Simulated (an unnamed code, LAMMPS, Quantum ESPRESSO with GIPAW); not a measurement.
# B10O15: from melt to NMR spectrum, part 3 of 3

LAMMPS, the unnamed code and Quantum ESPRESSO with GIPAW; PBE.

So far. Step 3 (Field gradients): Valence density in the bc plane at fractional x = 0.772, with atoms of B and O within 0.2 Å of it. It is the smooth field of the valence electrons, not physical close to the nuclei.

### Step 5. Magnetic response

Level of this step: DFT, PBE, plane-wave PAW (pslibrary 1.0.0 recipes), scalar-relativistic, GIPAW shieldings (Quantum ESPRESSO with GIPAW).

Linear response to a magnetic field of long wavelength gives the induced current, and from it the shielding tensor of every atom at once.

nmr.in

```
&inputgipaw
  job = 'nmr'
  prefix = 'x'
  tmp_dir = './tmp/'
  restart_mode = 'from_scratch'
  verbosity = 'low'
  q_gipaw = 0.01
  spline_ps = .true.
  conv_threshold = 1.0d-12
  use_nmr_macroscopic_shape = .false.
  pawproj(1) = .true.
  pawproj(2) = .true.
/
```

Run with:

```bash
$ mpirun -np 4 gipaw.x -in nmr.in > nmr.out
```

What it wrote:

```text
[banner, memory and clock lines left out]
[a note of our patched build left out]

     Parallelizing q-star over 1 images

     IMPORTANT: XC functional enforced from input :
     Exchange-correlation= PBE
                           (   1   4   3   4   0   0   0)
     Any further DFT definition will be discarded
     Please, verify this is what you really want

     Check: negative core charge=   -0.000004

     negative rho (up, down):  5.773E-04 0.000E+00
[...]
alpha_pv=     39.5689 eV

     spline_ps is .false., expect some extrapolation errors

     q-space interpolation up to    60.00 Rydberg

     GIPAW job: nmr
     NMR macroscopic correction: no
[...]
Computing the magnetic susceptibility     isolve=0    ethr=  0.1000E-11
     Starting from scratch
     k-point #    1 of     4      pool #  1
[...]
End of magnetic susceptibility calculation

     f-sum rule (1st term):
          -112.1409         -0.0032          0.0013
            -0.0037       -112.1560         -0.0284
             0.0026         -0.0282       -112.1398

     f-sum rule (2nd term):
            -2.4236          0.0030          0.0007
             0.0030         -2.4302          0.0270
             0.0003          0.0267         -2.4466

     f-sum rule (should be  -114.5838):
          -114.5645         -0.0002          0.0020
            -0.0006       -114.5862         -0.0014
             0.0029         -0.0015       -114.5864

[... susceptibilities left out ...]
     Contributions to the NMR chemical shifts: -------------------------------

     Macroscopic shape contribution in ppm:                    0.00
             0.0000          0.0000          0.0000
             0.0000          0.0000          0.0000
             0.0000          0.0000          0.0000

     Core contribution in ppm:

     Atom  1  B   pos: (  0.628085  0.440390  0.067932)  core sigma:         165.26
     Atom  2  B   pos: (  0.921190  0.914411  0.544901)  core sigma:         165.26
     Atom  3  B   pos: (  0.321618  1.082916  0.343978)  core sigma:         165.26
     Atom  4  B   pos: (  0.431412  0.250298  0.713081)  core sigma:         165.26
     Atom  5  B   pos: (  0.624384  0.803823  0.282578)  core sigma:         165.26
[...]
Atom 10  B   pos: (  0.139061  0.552548  0.786295)  core sigma:         165.26
     Atom 11  O   pos: (  0.341824  0.454076  0.759472)  core sigma:         271.07
     Atom 12  O   pos: (  0.134275  0.124255  0.068961)  core sigma:         271.07
     Atom 13  O   pos: (  0.153198  0.930641  0.352215)  core sigma:         271.07
     Atom 14  O   pos: (  0.994718  0.316489  0.504920)  core sigma:         271.07
     Atom 15  O   pos: (  0.528630  1.011768  0.286921)  core sigma:         271.07
[...]
Atom 25  O   pos: (  0.477864  0.928733  0.809618)  core sigma:         271.07

     Bare contribution in ppm:

     Atom  1  B   pos: (  0.628085  0.440390  0.067932)  bare sigma:         -49.79
[...]
Atom  2  B   pos: (  0.921190  0.914411  0.544901)  bare sigma:         -52.95
[...]
Atom  3  B   pos: (  0.321618  1.082916  0.343978)  bare sigma:         -51.18
[...]
Atom  4  B   pos: (  0.431412  0.250298  0.713081)  bare sigma:         -50.79
[...]
Atom  5  B   pos: (  0.624384  0.803823  0.282578)  bare sigma:         -52.34
[...]
Atom 10  B   pos: (  0.139061  0.552548  0.786295)  bare sigma:         -52.40
[...]
Atom 11  O   pos: (  0.341824  0.454076  0.759472)  bare sigma:          45.22
[...]
Atom 12  O   pos: (  0.134275  0.124255  0.068961)  bare sigma:          41.05
[...]
Atom 13  O   pos: (  0.153198  0.930641  0.352215)  bare sigma:          42.40
[...]
Atom  1  B   pos: (  0.628085  0.440390  0.067932)  Total sigma:          79.16
[...]
B       1    anisotropy:     10.49    eta:    0.5330
[...]
Atom  2  B   pos: (  0.921190  0.914411  0.544901)  Total sigma:          74.14
[...]
B       2    anisotropy:      3.81    eta:    0.4735
[...]
Atom  3  B   pos: (  0.321618  1.082916  0.343978)  Total sigma:          76.61
[...]
B       3    anisotropy:     -5.77    eta:    0.7409
[...]
Atom  4  B   pos: (  0.431412  0.250298  0.713081)  Total sigma:          77.49
[...]
B       4    anisotropy:     -6.73    eta:    0.7094
[...]
Atom  5  B   pos: (  0.624384  0.803823  0.282578)  Total sigma:          74.87
[...]
B       5    anisotropy:     -7.27    eta:    0.8774
[...]
Atom  6  B   pos: (  0.667474 -0.157809  1.141845)  Total sigma:          73.65
[...]
B       6    anisotropy:      5.39    eta:    0.1969
[...]
Atom  7  B   pos: (  0.289638  0.910906  0.939678)  Total sigma:          73.74
[...]
B       7    anisotropy:     -3.58    eta:    0.9030
[...]
Atom  8  B   pos: (  0.967400  0.251144  0.288899)  Total sigma:          79.24
[...]
B       8    anisotropy:     10.86    eta:    0.4759
[...]
Atom  9  B   pos: (  0.855461  0.337139  0.682069)  Total sigma:          77.17
[...]
B       9    anisotropy:     -3.97    eta:    0.4992
[...]
Atom 10  B   pos: (  0.139061  0.552548  0.786295)  Total sigma:          74.91
[...]
B      10    anisotropy:      4.84    eta:    0.2643
[...]
Atom 11  O   pos: (  0.341824  0.454076  0.759472)  Total sigma:         162.46
[...]
O      11    anisotropy:   -139.85    eta:    0.9657
[...]
Atom 12  O   pos: (  0.134275  0.124255  0.068961)  Total sigma:         147.96
[...]
O      12    anisotropy:     71.94    eta:    0.7381
[...]
Atom 13  O   pos: (  0.153198  0.930641  0.352215)  Total sigma:         152.15
[...]
O      13    anisotropy:   -129.96    eta:    0.7967
[...]
Atom 14  O   pos: (  0.994718  0.316489  0.504920)  Total sigma:         151.60
[...]
O      14    anisotropy:    -89.21    eta:    0.9873
[...]
Atom 15  O   pos: (  0.528630  1.011768  0.286921)  Total sigma:         159.15
[...]
O      15    anisotropy:   -117.14    eta:    0.5953
[...]
Atom 16  O   pos: (  0.926158  0.450582  0.866139)  Total sigma:         159.55
[...]
O      16    anisotropy:    111.84    eta:    0.7632
[...]
Atom 17  O   pos: (  0.653400  0.233078  0.675640)  Total sigma:         162.73
[...]
O      17    anisotropy:    -91.40    eta:    0.7372
[...]
Atom 18  O   pos: (  0.131867  0.753436  0.894850)  Total sigma:         147.54
[...]
O      18    anisotropy:   -112.64    eta:    0.9599
[...]
Atom 19  O   pos: (  0.645735  0.029141  1.269129)  Total sigma:         144.42
[...]
O      19    anisotropy:     96.13    eta:    0.8313
[...]
Atom 20  O   pos: (  0.860014 -0.187114  1.023870)  Total sigma:         149.06
[...]
O      20    anisotropy:    162.69    eta:    0.8608
[...]
Atom 21  O   pos: (  0.296304  0.066251  0.704754)  Total sigma:         167.02
[...]
O      21    anisotropy:    156.46    eta:    0.8905
[...]
Atom 22  O   pos: (  0.797981  0.765011  0.422579)  Total sigma:         146.11
[...]
O      22    anisotropy:   -126.11    eta:    0.8352
[...]
Atom 23  O   pos: (  0.805536  0.326763  0.150280)  Total sigma:         174.48
[...]
O      23    anisotropy:   -135.53    eta:    0.7955
[...]
Atom 24  O   pos: (  0.556568  0.647398  0.133003)  Total sigma:         164.63
[...]
O      24    anisotropy:   -154.86    eta:    0.9557
[...]
Atom 25  O   pos: (  0.477864  0.928733  0.809618)  Total sigma:         152.73
[...]
O      25    anisotropy:    177.97    eta:    0.6072
[...]
```

This build of gipaw.x prints that it isn't audited and that its numbers are no references by themselves.

The f-sum rule, a check on cutoff and mesh, is missed by at most 0.019 electrons on its diagonal, or 7.7e-4 an atom.

### Step 6. Sites, surroundings and shifts

To read the numbers as a spectroscopist would, each atom is sorted by its first and second neighbours.

To turn shieldings into shifts, lines fitted to measured solids are used. 11B: δ = (94.1 − σ) / 0.982, zero at BF3·OEt2, fitted to 4 measured sites in BN, Ca(BH4)2, CaB2Si2O8 and Na2Al2B2O7, with a scatter of 0.19 ppm (standard error over the points kept); 17O: δ = (263.5 − σ) / 1.182, zero at liquid water, fitted to 7 measured sites in Al2O3, Li2SO4·H2O, MgO, Na2Si2O5 and SiO2, with a scatter of 5.0 ppm (standard error over the points kept). Those crystals were relaxed in atoms and cell by the unnamed code on the PAW set used for this model (soft_1). The σ that goes into the lines is σ_iso plus the shape term of a spherical sample, 6.1 ppm here. NaBH4 (an ordered model of a disordered phase, 8 ppm off the line) was left out of the boron fit.

The shieldings hold no macroscopic shape term. Neighbours count within bond cut-offs, each next neighbour once, also across a shared edge; Qn counts bridges to any network cation, and angles are those at anions between two network cations; modifiers count anions within a fixed reach (Li 2.6, Na and Ca 3.0, Sr 3.2, Ba 3.4, K 3.45 Å to O), and bonds to H stay out of an anion's mean; (×n) marks like atoms. Qn is a tetrahedron with n bridging anions; a number in brackets is a coordination number. C_Q is for 11B and 17O.

```tsv
atom	surroundings	further	mean bond (Å)	bridge angle (°)	σ_iso (ppm)	span (ppm)	δ_iso (ppm)	C_Q (MHz)	η_Q
B1	B[3]	next 3 B	1.372	144	79.2	12.4	9.0	2.25	0.27
B2	B[3]	next 3 B	1.374	135	74.1	4.4	14.2	2.66	0.09
B3	B[3]	next 3 B	1.372	134	76.6	7.2	11.6	2.31	0.02
B4	B[3]	next 3 B	1.371	140	77.5	8.3	10.8	2.32	0.05
B5	B[3]	next 3 B	1.372	132	74.9	9.4	13.4	2.51	0.08
B6	B[3]	next 3 B	1.376	134	73.6	5.7	14.7	2.57	0.03
B7	B[3]	next 3 B	1.374	133	73.7	4.7	14.6	2.55	0.07
B8	B[3]	next 3 B	1.368	145	79.2	12.6	9.0	2.29	0.23
B9	B[3]	next 3 B	1.370	138	77.2	4.6	11.1	2.29	0.08
B10	B[3]	next 3 B	1.375	135	74.9	5.3	13.4	2.49	0.11
O11	bridging B-O-B	-	1.371	140	162.5	184.9	80.4	-6.61	0.69
O12	bridging B-O-B	-	1.367	138	148.0	89.6	92.7	-6.56	0.28
O13	bridging B-O-B	-	1.371	137	152.2	164.5	89.1	-6.34	0.69
O14	bridging B-O-B	-	1.369	134	151.6	118.6	89.6	-6.37	0.23
O15	bridging B-O-B	-	1.373	132	159.2	140.4	83.2	-6.50	0.64
O16	bridging B-O-B	-	1.375	133	159.6	140.3	82.8	-6.39	0.41
O17	bridging B-O-B	-	1.367	147	162.7	113.9	80.2	-7.01	0.42
O18	bridging B-O-B	-	1.375	133	147.5	148.7	93.0	-6.17	0.49
O19	bridging B-O-B	-	1.371	134	144.4	122.8	95.6	-6.45	0.43
O20	bridging B-O-B	-	1.371	138	149.1	209.4	91.7	-6.45	0.70
O21	bridging B-O-B	-	1.379	132	167.0	202.9	76.5	-6.27	0.63
O22	bridging B-O-B	-	1.374	129	146.1	161.2	94.2	-6.15	0.72
O23	bridging B-O-B	-	1.365	162	174.5	171.5	70.2	-7.60	0.74
O24	bridging B-O-B	-	1.374	136	164.6	204.2	78.6	-6.40	0.73
O25	bridging B-O-B	-	1.383	129	152.7	214.0	88.6	-6.03	0.70
```

Gathered by surroundings (P_Q = |C_Q| (1 + η²/3)^½):

```tsv
nucleus	surroundings	atoms	scale	mean (ppm)	range (ppm)	mean P_Q (MHz)
11B	B[3]	10	δ_iso	12.2	9.0 to 14.7	2.43
17O	bridging B-O-B	15	δ_iso	85.8	70.2 to 95.6	6.85
```

Simulated spectrum: 11B fast MAS, 18.8 T (256.9 MHz), central transition to second order, lines broadened by 0.6 ppm; rigid lattice, with dipolar and J couplings and satellite transitions left out.

δ (ppm), intensity and a bar:
```
     16.6       0.00 
     16.2       0.00 
     15.7       0.00 
     15.3       0.01 
     14.9       0.01 
     14.4       0.02 #
     14.0       0.17 #####
     13.5       0.43 #############
     13.1       0.49 ###############
     12.6       0.63 ###################
     12.3       0.71 #####################
     12.2       0.69 #####################
     11.8       0.59 ##################
     11.3       0.63 ###################
     10.9       0.85 #########################
     10.4       0.86 ##########################
     10.0       1.00 ##############################
      9.5       0.74 ######################
      9.1       0.54 ################
      8.7       0.65 ####################
      8.2       0.76 #######################
      8.1       0.78 #######################
      7.8       0.71 #####################
      7.3       0.45 #############
      6.9       0.35 ##########
      6.5       0.36 ###########
      6.0       0.32 ##########
      5.6       0.15 #####
      5.1       0.06 ##
      4.7       0.04 #
      4.2       0.03 #
      3.8       0.01 
      3.4       0.00 
      2.9       0.00 
      2.5       0.00 
      2.0       0.00 
      1.6       0.00 
      1.2       0.00
```

Well-separated maxima, weaker and overlapping ones left out (ppm: height): 12.3: 0.71, 10.0: 1.00, 8.1: 0.78.

Simulated spectrum: 17O fast MAS, 11.7 T (67.6 MHz), central transition to second order, lines broadened by 12 ppm; rigid lattice, with dipolar and J couplings and satellite transitions left out.

```
δ (ppm)  intensity
    150       0.00
    140       0.00
    130       0.00
    120       0.00
    111       0.01
    101       0.02
     91       0.10
     81       0.30
     71       0.54
     61       0.71
     51       0.79
     42       0.87
     32       0.95
     23       1.00
     22       1.00
     12       0.90
      2       0.74
     -8       0.52
    -18       0.38
    -27       0.30
    -37       0.24
    -47       0.14
    -57       0.08
    -67       0.05
    -77       0.03
    -87       0.02
    -96       0.02
   -106       0.01
   -116       0.01
   -126       0.01
   -136       0.00
   -146       0.00
   -156       0.00
   -165       0.00
   -175       0.00
   -185       0.00
   -194       0.00
```

Well-separated maxima, weaker and overlapping ones left out (ppm: height): 23: 1.00.

### Step 7. Outcome

* non-bridging anions per network cation: 0.00
* share of four-coordinate boron: 0 of 10
* 11B, B with 3 neighbours: 10 atoms, mean δ_iso 12.2 ppm, mean P_Q 2.43 MHz
* 17O, bridging B-O-B: 15 atoms, mean δ_iso 85.8 ppm, mean P_Q 6.85 MHz

**Reading.** The 25 atoms fall into 2 classes of surroundings; 11B covers δ_iso 9.0 to 14.7 ppm over B[3]. Over the 10 sites of class B[3], δ_iso falls with the mean bridging angle, by 0.43 ppm for each degree (correlation -0.90). The cell grew by 15.3 % in volume. The shares of structural units belong to this one small cell, cooled at 20 K/ps, and are not those of a real glass; strain and the lack of motion tend to raise C_Q of tetrahedral and modifier sites. In tests on four oxide crystals this set-up gave field gradients 4 to 9 % above those of a second PAW code at oxygen, and 6 % below at Al in corundum. The k mesh (2×2×2, shifted) is coarse and was not converged for this cell.

[Banner, clock, file and message-heading lines were taken out of the pw.x and gipaw.x logs.]

[Logs are printed without paths, hosts, clocks, repeated set-up lines and the standing remarks that a program may print on its own settings, such as how far it seeks lower states.]

[Hosts, paths, dates, database ids (printed as entryN), source tags and the programs' standing remarks are cut or masked in the printed files.]

[Where a shifted k mesh is named, it is that of the shielding runs; field gradients and relaxations by the unnamed code can have run on the unshifted mesh.]

[This study's Quantum ESPRESSO runs used a patched development version (8.0dev).]
